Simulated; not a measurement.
# Hf/AlN/TaC: current against voltage, part 3 of 4

Wanted: I(V) for Hf/AlN/TaC. The lower electrode is Hf hcp(0001), the upper one TaC rock salt(111); the barrier is AlN zinc blende(111) (whole bilayers). In the first transport cell, after relaxation, the nearest pair of electrode and barrier is Hf–N at 2.09 Å, along the normal, at the lower face and Ta–Al at 3.21 Å, at a slant, at the upper one. All share a net of side 3.2 Å, which strains the lower electrode by +0.0 %, the upper one by +1.0 % and the barrier by +2.9 %, against typed lattice constants near PBE's. The first steps treat the bulk electrodes alone.

PBE DFT, plane waves, PAW files (the session's first sound run).

So far. Step 4 (Relaxation): The largest force component on a free atom ends at 0.025 eV/Å. At one or more of this run's solves the program warned of density in the dipole ramp over its bound, where dipole, forces and levels can be off.

### 5. The voltage sweep

This step: PBE DFT, plane waves, PAW files; current against voltage, self-consistent between two reservoirs.

System of this step: Hf/AlN/TaC. The cell holds 32 atoms: 11 Hf, 2 N, 2 Al, 9 Ta and 8 C. Cell: a = 3.200 Å, b = 3.200 Å, c = 67.649 Å, α = 90.0°, β = 90.0°, γ = 120.0°. Regions: left electrode, 11 atoms (11 Hf); barrier, 4 atoms (2 N and 2 Al); right electrode, 17 atoms (9 Ta and 8 C). Vacuum lies along c.

Under bias the potential drop changes the barrier, so density and potential are solved anew at each voltage between two reservoirs. The leads must hold the reservoirs as well as the screening charge.

Input file input.yaml:

```yaml
crystal:
  lattice:
    - [3.2, 0.0, 0.0]
    - [-1.6, 2.7712812921, 0.0]
    - [0.0, 0.0, 67.6489914595]
  atoms:
    - { symbol: Hf, position: [0.0, 0.0, 0.1034753046] }
    - { symbol: Hf, position: [0.33333333, 0.66666667, 0.1410115566] }
    - { symbol: Hf, position: [0.0, 0.0, 0.1785478086] }
    - { symbol: Hf, position: [0.33333333, 0.66666667, 0.2160840606] }
    - { symbol: Hf, position: [0.0, 0.0, 0.2536203125] }
    - { symbol: Hf, position: [0.33333333, 0.66666667, 0.2911565645] }
    - { symbol: Hf, position: [0.0, 0.0, 0.3286928165] }
    - { symbol: Hf, position: [0.33333333, 0.66666667, 0.3662290684] }
    - { symbol: Hf, position: [0.0, 0.0, 0.4037653204] }
    - { symbol: Hf, position: [0.33333333, 0.66666667, 0.4413015724] }
    - { symbol: Hf, position: [0.0, 0.0, 0.4802000319] }
    - { symbol: "N", position: [0.0, 0.0, 0.5110923038] }
    - { symbol: Al, position: [0.33333333, 0.66666667, 0.5199683037] }
    - { symbol: "N", position: [0.33333333, 0.66666667, 0.5479868855] }
    - { symbol: Al, position: [0.66666667, 0.33333333, 0.5580768083] }
    - { symbol: Ta, position: [0.0, 0.0, 0.596798245] }
    - { symbol: C, position: [0.33333333, 0.66666667, 0.6122733937] }
    - { symbol: Ta, position: [0.66666667, 0.33333333, 0.6312234805] }
    - { symbol: C, position: [0.0, 0.0, 0.6501735673] }
    - { symbol: Ta, position: [0.33333333, 0.66666667, 0.6691236541] }
    - { symbol: C, position: [0.66666667, 0.33333333, 0.6880737408] }
    - { symbol: Ta, position: [0.0, 0.0, 0.7070238276] }
    - { symbol: C, position: [0.33333333, 0.66666667, 0.7259739144] }
    - { symbol: Ta, position: [0.66666667, 0.33333333, 0.7449240012] }
    - { symbol: C, position: [0.0, 0.0, 0.7638740879] }
    - { symbol: Ta, position: [0.33333333, 0.66666667, 0.7828241747] }
    - { symbol: C, position: [0.66666667, 0.33333333, 0.8017742615] }
    - { symbol: Ta, position: [0.0, 0.0, 0.8207243483] }
    - { symbol: C, position: [0.33333333, 0.66666667, 0.839674435] }
    - { symbol: Ta, position: [0.66666667, 0.33333333, 0.8586245218] }
    - { symbol: C, position: [0.0, 0.0, 0.8775746086] }
    - { symbol: Ta, position: [0.33333333, 0.66666667, 0.8965246954] }
kpoints:
  mp_grid: { grid: [12, 12, 1] }
scf:
  occupations: { method: fermi_dirac, width: 0.1 }
  max_iter: 150
hamiltonian:
  xc: pbe
output:
  current_voltage:
    bias: [0.2, 0.5, -0.2, -0.5]
    kmesh: [18, 18]
    leads: [[4, 6], [23, 25]]
    electrode_ends: [10, 15]
  write_potential: true
  write_density: true
  volumetric_format: npy
  elf: true
```

Started as:

```console
$ dft run input.yaml --threads 4 --pin off --max-ram 16384MiB --backend cpu --events-out ev --progress --plain --runs-dir out
```

Numbers of over 12 decimals in the logs are rounded to 6 here.

The program printed:

```text
[...]
Crystal: 32 atoms, lattice volume = 599.918 Å³
Basis set: ecut = 420 eV, 11879 PW (Γ)
Bands: 271, of which v1, the nominal top of the filled ones, is band 226 counted from 1 (225 counted from 0)
Symmetry: 6 space group operations
[...]
k-points: 19 of 144 (time reversal used)
[...]
SCF iter   1: F=—  HF=-266188.053127 eV  |F-HF|=—  |Δ(HF+E_count)|=         —  Δρ=1.17e-2  dr2=2.32e2  ethr=1.77e-3  ⟨swp⟩=6.9  Hψ=21214  notcnv=0  defer=18
[...]
SCF iter  11: F=-266187.334024 eV  HF=-266187.334024 eV  |F-HF|=1.64e-8  |Δ(HF+E_count)|=   5.24e-9  Δρ=5.99e-7  dr2=2.09e-8  ethr=2.22e-11  ⟨swp⟩=12.6  Hψ=17208  notcnv=0
SCF 1 converged in 11 iterations: F = -266187.334024 eV  dr2 = 2.09e-8
[...]
bias +0 V, iteration  1: dr2 1.12e-1 eV, mean Fermi level 14.4771 eV
bias +0 V, iteration  2: dr2 2.82e-3 eV, mean Fermi level 14.4801 eV
bias +0 V, iteration  3: dr2 4.62e-4 eV, mean Fermi level 14.4805 eV
bias +0 V, iteration  4: dr2 1.35e-5 eV, mean Fermi level 14.4809 eV
bias +0 V, iteration  5: dr2 7.40e-6 eV, mean Fermi level 14.4810 eV
bias +0 V, iteration  6: dr2 1.47e-6 eV, mean Fermi level 14.4811 eV
bias +0 V, iteration  7: dr2 3.65e-7 eV, mean Fermi level 14.4812 eV
bias +0 V, iteration  8: dr2 5.28e-8 eV, mean Fermi level 14.4813 eV
bias +0.2 V, iteration  1: dr2 5.90e1 eV, mean Fermi level 14.4606 eV
bias +0.2 V, iteration  2: dr2 8.41e0 eV, mean Fermi level 14.4708 eV
bias +0.2 V, iteration  3: dr2 2.67e-1 eV, mean Fermi level 14.4749 eV
bias +0.2 V, iteration  4: dr2 1.66e-3 eV, mean Fermi level 14.4757 eV
bias +0.2 V, iteration  5: dr2 2.32e-5 eV, mean Fermi level 14.4756 eV
bias +0.2 V, iteration  6: dr2 9.24e-6 eV, mean Fermi level 14.4755 eV
bias +0.2 V, iteration  7: dr2 1.51e-6 eV, mean Fermi level 14.4755 eV
bias +0.2 V, iteration  8: dr2 2.05e-7 eV, mean Fermi level 14.4755 eV
bias +0.2 V, iteration  9: dr2 5.46e-8 eV, mean Fermi level 14.4755 eV
bias +0.5 V, iteration  1: dr2 1.47e1 eV, mean Fermi level 14.4579 eV
bias +0.5 V, iteration  2: dr2 6.20e-1 eV, mean Fermi level 14.4652 eV
bias +0.5 V, iteration  3: dr2 8.21e-2 eV, mean Fermi level 14.4653 eV
bias +0.5 V, iteration  4: dr2 1.75e-3 eV, mean Fermi level 14.4659 eV
bias +0.5 V, iteration  5: dr2 9.62e-5 eV, mean Fermi level 14.4658 eV
bias +0.5 V, iteration  6: dr2 1.32e-5 eV, mean Fermi level 14.4658 eV
bias +0.5 V, iteration  7: dr2 7.37e-7 eV, mean Fermi level 14.4658 eV
bias +0.5 V, iteration  8: dr2 3.67e-7 eV, mean Fermi level 14.4658 eV
bias +0.5 V, iteration  9: dr2 1.17e-7 eV, mean Fermi level 14.4658 eV
bias +0.5 V, iteration 10: dr2 1.56e-8 eV, mean Fermi level 14.4657 eV
bias -0.2 V, iteration  1: dr2 2.72e-1 eV, mean Fermi level 14.4847 eV
bias -0.2 V, iteration  2: dr2 7.77e-2 eV, mean Fermi level 14.4829 eV
bias -0.2 V, iteration  3: dr2 1.31e-2 eV, mean Fermi level 14.4834 eV
bias -0.2 V, iteration  4: dr2 1.01e-4 eV, mean Fermi level 14.4837 eV
bias -0.2 V, iteration  5: dr2 7.70e-6 eV, mean Fermi level 14.4837 eV
bias -0.2 V, iteration  6: dr2 8.39e-6 eV, mean Fermi level 14.4837 eV
bias -0.2 V, iteration  7: dr2 5.48e-7 eV, mean Fermi level 14.4837 eV
bias -0.2 V, iteration  8: dr2 1.67e-7 eV, mean Fermi level 14.4836 eV
bias -0.2 V, iteration  9: dr2 4.27e-8 eV, mean Fermi level 14.4836 eV
bias -0.5 V, iteration  1: dr2 1.41e1 eV, mean Fermi level 14.4929 eV
bias -0.5 V, iteration  2: dr2 1.80e0 eV, mean Fermi level 14.4897 eV
bias -0.5 V, iteration  3: dr2 1.25e-1 eV, mean Fermi level 14.4883 eV
bias -0.5 V, iteration  4: dr2 3.95e-3 eV, mean Fermi level 14.4874 eV
bias -0.5 V, iteration  5: dr2 3.00e-5 eV, mean Fermi level 14.4872 eV
bias -0.5 V, iteration  6: dr2 7.41e-6 eV, mean Fermi level 14.4873 eV
bias -0.5 V, iteration  7: dr2 2.14e-6 eV, mean Fermi level 14.4873 eV
bias -0.5 V, iteration  8: dr2 9.76e-8 eV, mean Fermi level 14.4873 eV
transmission: 163 of 1628 steps passed
transmission: 327 of 1628 steps passed
[...]
transmission: 1628 of 1628 steps passed
WARN: The output density's exchange-correlation potential varies sharply where the density is thin. Do not read a vacuum level from v_tot or v_xc, or from such a field of the output density. On a cell that repeats whose density bears no net charge and no dipole along the vacuum's axis use v_es (v_loc + v_h of the components); under efield.dipole_correction with no amplitude use v_es + v_field, which holds any externa [...]
SCF converged after 11 iterations
Free energy (F): -266187.334024 eV
[...]
Internal energy: -266186.694819 eV  (E = F + TS)
E sigma→0 (E₀):  -266187.014422 eV
Entropy (-TS):   -0.639205 eV (-19.975 meV/atom)
Fermi energy:    14.480638 eV
[...]
--- Band table (eV; the first three rows and the last of 19) ---
  k-point 0: bands = [... 222 lower, 14.5383, 14.5994, 14.7827, 14.8487, 14.8950, 15.0317, 15.0479, 15.0479, ... 41 higher]
  k-point 1: bands = [... 222 lower, 14.6118, 14.6198, 14.6867, 14.7449, 14.7841, 15.0208, 15.0343, 15.1629, ... 41 higher]
  k-point 2: bands = [... 222 lower, 14.3549, 14.4759, 14.5219, 14.5791, 14.6480, 14.6662, 14.6969, 14.7918, ... 41 higher]
  k-point 18: bands = [... 222 lower, 14.2758, 14.3368, 14.3445, 14.4414, 14.4915, 14.6056, 14.6548, 14.6667, ... 41 higher]
--- Current–voltage curve ---
  leads      : [4, 6] from 7.00 to 29.85 and [23, 25] from 41.42 to 60.65 Å, reservoirs outside 21.54 and 48.41
  electrodes : end at 32.49 and 40.37 Å
  density    : 342 bands, filled at a thermal energy of 1.000e-1 eV; current at 300 K
  bias (V)   current (A)   every other point   every other energy   edges, levels   drop (V)   electrons moved   misfit (meV)   iterations
        +0      0.0000e0            0.0000e0             0.0000e0        0.0000e0     +0.000            0.00e0           57.3   8
      +0.2     2.6388e-7           3.0325e-7            2.6420e-7      4.0746e-10     +0.192           1.58e-3           57.3   9
      +0.5     8.4720e-7           1.0922e-6            8.4856e-7       6.0558e-9     +0.479           4.22e-3           56.9   10
      -0.2    -3.5575e-7          -1.4374e-7           -3.5622e-7      9.9627e-10     -0.186          -1.03e-3           59.8   9
      -0.5    -2.1065e-6          -1.2575e-6           -2.0983e-6       1.0769e-8     -0.463          -2.30e-3           62.4   8
  At 0 V the conductance is 1.0299e-6 S, 1.1614e13 S/m².
```

Run time: 48 min. Hardware: 4 threads of Arm Neoverse V1, shared host; peak memory 7 GiB; 3 h of CPU time.

This run has no spin polarisation although its electron count is odd.

Numbers from this step:

| Quantity | Value |
| --- | --- |
| free energy | -266187.3340 eV |
| Fermi energy | 14.48 eV |
| conductance at zero bias | 1.16e13 S/m² |

Checks by voltage:

| bias (V) | current density (ampere/m²) | current on every other mesh point (ampere) | drop across the junction (V) | electrons moved | electrons in bound states | misfit, lower lead (eV) | misfit, upper lead (eV) | iterations |
| --- | --- | --- | --- | --- | --- | --- | --- | --- |
| -0.5 | -2.38e13 | -1.26e-6 | -0.4632 | -0.002298 | 3.99e-4 | 0.04979 | 0.06242 | 8 |
| -0.2 | -4.01e12 | -1.44e-7 | -0.1864 | -0.001034 | 1.58e-4 | 0.03981 | 0.05978 | 9 |
| 0 | 0 | 0 | 0 | 0 | 0 | 0.03428 | 0.05728 | 8 |
| 0.2 | 2.98e12 | 3.03e-7 | 0.1921 | 0.001577 | 1.59e-4 | 0.03284 | 0.05729 | 9 |
| 0.5 | 9.55e12 | 1.09e-6 | 0.4793 | 0.004217 | 4.07e-4 | 0.03045 | 0.05688 | 10 |

Cell area 8.868 Å^2. Current through one cell against bias:

| bias (V) | current through one cell (μA) |
| --- | --- |
| -0.500 | -2.11 |
| -0.200 | -0.356 |
| 0.000 | 0 |
| 0.200 | 0.264 |
| 0.500 | 0.847 |

Bias 0 V. Transmission and channels, zone mean against energy, zero at the mean Fermi level:

| energy (eV) | transmission | channels, left | channels, right |
| --- | --- | --- | --- |
| -0.259 | 0.0115 | 0.407 | 1.17 |
| -0.233 | 0.0109 | 0.519 | 1.17 |
| -0.207 | 0.0112 | 0.537 | 1.20 |
| -0.181 | 0.0130 | 0.611 | 1.24 |
| -0.155 | 0.0157 | 0.698 | 1.24 |
| -0.129 | 0.0151 | 0.698 | 1.28 |
| -0.103 | 0.0126 | 0.660 | 1.31 |
| -0.078 | 0.0107 | 0.642 | 1.31 |
| -0.052 | 0.0105 | 0.660 | 1.35 |
| -0.026 | 0.0105 | 0.623 | 1.33 |
| 0.000 | 0.0117 | 0.667 | 1.37 |
| 0.026 | 0.0140 | 0.630 | 1.37 |
| 0.052 | 0.0167 | 0.685 | 1.37 |
| 0.078 | 0.0210 | 0.685 | 1.37 |
| 0.103 | 0.0266 | 0.667 | 1.33 |
| 0.129 | 0.0376 | 0.759 | 1.33 |
| 0.155 | 0.0408 | 0.833 | 1.30 |
| 0.181 | 0.0467 | 0.815 | 1.30 |
| 0.207 | 0.0532 | 0.852 | 1.37 |
| 0.233 | 0.0575 | 0.852 | 1.37 |
| 0.259 | 0.0599 | 0.926 | 1.41 |

Bias 0.5 V. The transmission and channels, zone mean by energy, zero at the mean Fermi level:

| energy (eV) | transmission | channels, left | channels, right |
| --- | --- | --- | --- |
| -0.517 | 0.0504 | 1.35 | 1.15 |
| -0.465 | 0.0540 | 1.30 | 1.17 |
| -0.414 | 0.0564 | 1.11 | 1.24 |
| -0.362 | 0.0640 | 1.15 | 1.28 |
| -0.310 | 0.0295 | 0.870 | 1.31 |
| -0.259 | 0.0279 | 0.537 | 1.33 |
| -0.233 | 0.0238 | 0.370 | 1.37 |
| -0.181 | 0.0230 | 0.370 | 1.37 |
| -0.129 | 0.0166 | 0.407 | 1.33 |
| -0.078 | 0.0161 | 0.463 | 1.30 |
| -0.026 | 0.0190 | 0.407 | 1.37 |
| 0.000 | 0.0239 | 0.444 | 1.41 |
| 0.026 | 0.0258 | 0.519 | 1.41 |
| 0.078 | 0.0214 | 0.623 | 1.41 |
| 0.129 | 0.0228 | 0.698 | 1.37 |
| 0.181 | 0.0288 | 0.660 | 1.37 |
| 0.233 | 0.0166 | 0.593 | 1.41 |
| 0.259 | 0.0154 | 0.630 | 1.43 |
| 0.310 | 0.0169 | 0.685 | 1.57 |
| 0.362 | 0.0220 | 0.685 | 1.61 |
| 0.414 | 0.0304 | 0.833 | 1.65 |
| 0.439 | 0.0305 | 0.852 | 1.65 |
| 0.465 | 0.0298 | 0.815 | 1.65 |
| 0.517 | 0.0284 | 1 | 1.60 |

Bias -0.5 V. Table of transmission and channels, zone mean by energy, zero at the mean Fermi level:

| energy (eV) | transmission | channels, left | channels, right |
| --- | --- | --- | --- |
| -0.517 | 0.00484 | 0.426 | 1.04 |
| -0.491 | 0.00458 | 0.407 | 1.08 |
| -0.465 | 0.00461 | 0.519 | 1.08 |
| -0.439 | 0.00453 | 0.537 | 1.06 |
| -0.414 | 0.00507 | 0.574 | 1.06 |
| -0.388 | 0.00723 | 0.623 | 1.06 |
| -0.362 | 0.00738 | 0.660 | 1.13 |
| -0.310 | 0.00545 | 0.642 | 1.15 |
| -0.284 | 0.00478 | 0.660 | 1.15 |
| -0.259 | 0.00411 | 0.660 | 1.15 |
| -0.233 | 0.00393 | 0.593 | 1.15 |
| -0.207 | 0.00431 | 0.630 | 1.15 |
| -0.181 | 0.00553 | 0.685 | 1.15 |
| -0.155 | 0.00691 | 0.685 | 1.11 |
| -0.129 | 0.00818 | 0.685 | 1.15 |
| -0.103 | 0.0333 | 0.759 | 1.11 |
| -0.078 | 0.0332 | 0.759 | 1.11 |
| -0.052 | 0.0360 | 0.812 | 1.15 |
| -0.026 | 0.0406 | 0.852 | 1.17 |
| 0.000 | 0.0481 | 0.852 | 1.17 |
| 0.026 | 0.0580 | 0.926 | 1.20 |
| 0.052 | 0.0739 | 0.981 | 1.24 |
| 0.078 | 0.0818 | 0.963 | 1.24 |
| 0.103 | 0.0800 | 1.04 | 1.24 |
| 0.129 | 0.0786 | 1.15 | 1.31 |
| 0.155 | 0.103 | 1.22 | 1.30 |
| 0.181 | 0.0874 | 1.19 | 1.35 |
| 0.207 | 0.102 | 1.21 | 1.33 |
| 0.233 | 0.115 | 1.28 | 1.37 |
| 0.259 | 0.144 | 1.28 | 1.37 |
| 0.284 | 0.168 | 1.25 | 1.37 |
| 0.310 | 0.223 | 1.32 | 1.37 |
| 0.362 | 0.184 | 1.32 | 1.33 |
| 0.388 | 0.181 | 1.38 | 1.30 |
| 0.414 | 0.179 | 1.32 | 1.30 |
| 0.439 | 0.147 | 1.26 | 1.37 |
| 0.465 | 0.139 | 1.19 | 1.37 |
| 0.491 | 0.130 | 1.24 | 1.41 |
| 0.517 | 0.131 | 1.28 | 1.41 |

The Hartree potential energy less that at 0 V, planar mean by z:

| z (Å) | 0.2 V (eV) | 0.5 V (eV) | -0.2 V (eV) | -0.5 V (eV) |
| --- | --- | --- | --- | --- |
| 0 | -2.2e-4 | -0.00603 | -0.0011 | -0.0024 |
| 5 | 0.0940 | 0.234 | -0.0981 | -0.245 |
| 10 | 0.0941 | 0.234 | -0.0979 | -0.244 |
| 15 | 0.0938 | 0.233 | -0.0969 | -0.242 |
| 20 | 0.0924 | 0.230 | -0.0913 | -0.226 |
| 25 | 0.0910 | 0.225 | -0.0872 | -0.218 |
| 30 | 0.0875 | 0.215 | -0.0709 | -0.189 |
| 35 | 0.0225 | 0.0746 | 0.00267 | 0.0107 |
| 40 | -0.102 | -0.250 | 0.0910 | 0.226 |
| 45 | -0.100 | -0.251 | 0.0923 | 0.234 |
| 50 | -0.0982 | -0.246 | 0.0969 | 0.243 |
| 55 | -0.105 | -0.265 | 0.101 | 0.254 |
| 60 | -0.106 | -0.266 | 0.102 | 0.256 |
| 65 | -0.0539 | -0.143 | 0.0546 | 0.137 |

Valence density in the ca plane at fractional y = 0.667, with atoms of Hf and Al and N and C and Ta within 0.2 Å of it. It is the smooth field of the valence electrons, not physical close to the nuclei.

Ten even steps from '0' (0.1 e/Å³) to '9' (4.3 e/Å³), each cell a mean:
```
00012100000000000000000001110001111110000001
00012100000000000000000001110001111110000001
00000000000000000000000000001000000000011000
00000000000000012320000000012210000001465200
00000000000000136741000000023321000002899610
00000000000000137841000000023321000003999610
00000000000000013420000000012210000001576300
00000000000000000100000000011100000000111000
```
Columns run along c (16.0 Å, from fractional 0.46 to 0.70 of the cell), rows up along a (3.2 Å). Atoms in or near the plane, at fractional coordinates: Al at (0.52, 0.33), N at (0.55, 0.33), C at (0.61, 0.33), Ta at (0.67, 0.33).

Electrostatic potential energy in the ca plane at fractional y = 0.667, with atoms of Hf and Al and N and C and Ta within 0.2 Å of it. With pseudopotentials it is smooth inside the atoms' cores, unlike the true potential.

Ten even steps from '0' (-27 eV) to '9' (17 eV), each cell a mean:
```
65578999889998755689999999999877899865578875
65578999999998755689999999999777899865578875
87789987667999877789998789999888999987788887
98999863114799988999975557985689999998875688
99999840000689999999856766720069999999820059
99999840100589999999856866710059999999810059
99999862003799998999875557873589999998863478
87789987557899877889987778999888999987788887
```
Columns run along c (16.0 Å, from fractional 0.40 to 0.63 of the cell; values clipped at the 3rd and 97th percentile), rows up along a (3.2 Å). Atoms in or near the plane, at fractional coordinates: Hf at (0.44, 0.33), Al at (0.52, 0.33), N at (0.55, 0.33), C at (0.61, 0.33).

ELF in the ca plane at fractional y = 0.667, with atoms of Hf and Al and N and C and Ta within 0.2 Å of it. It is the smooth field of the valence electrons, not physical close to the nuclei.

Ten even steps from '0' (0.03) to '9' (0.83), each cell a mean:
```
31147875101233246522332232232478632368632321
31147875101222246522331232232478632468632321
10136774125787434421123663222366322236631124
22124420279999622332258887422232378632421258
65321000399559720233588448742211763761222488
75321000399539720134588338742211762761112588
32223310379999621232358888522232478732321368
10136774236798533421124674211365223235531125
```
Columns run along c (16.0 Å, from fractional 0.49 to 0.72 of the cell), rows up along a (3.2 Å). Atoms in or near the plane, at fractional coordinates: Al at (0.52, 0.33), N at (0.55, 0.33), C at (0.61, 0.33), Ta at (0.67, 0.33).

All 5 points reached self-consistency. On every other mesh point the currents change by up to 60 %. The leads' potential repeats within 62 meV, on the large side, so longer leads could move the currents.

[end of part 3 of 4]

[Logs are printed without paths, hosts, clocks, repeated set-up lines and the standing remarks that a program may print on its own settings, such as how far it seeks lower states.]

[Hosts, paths, dates, database ids (printed as entryN), source tags and the programs' standing remarks are cut or masked in the printed files.]
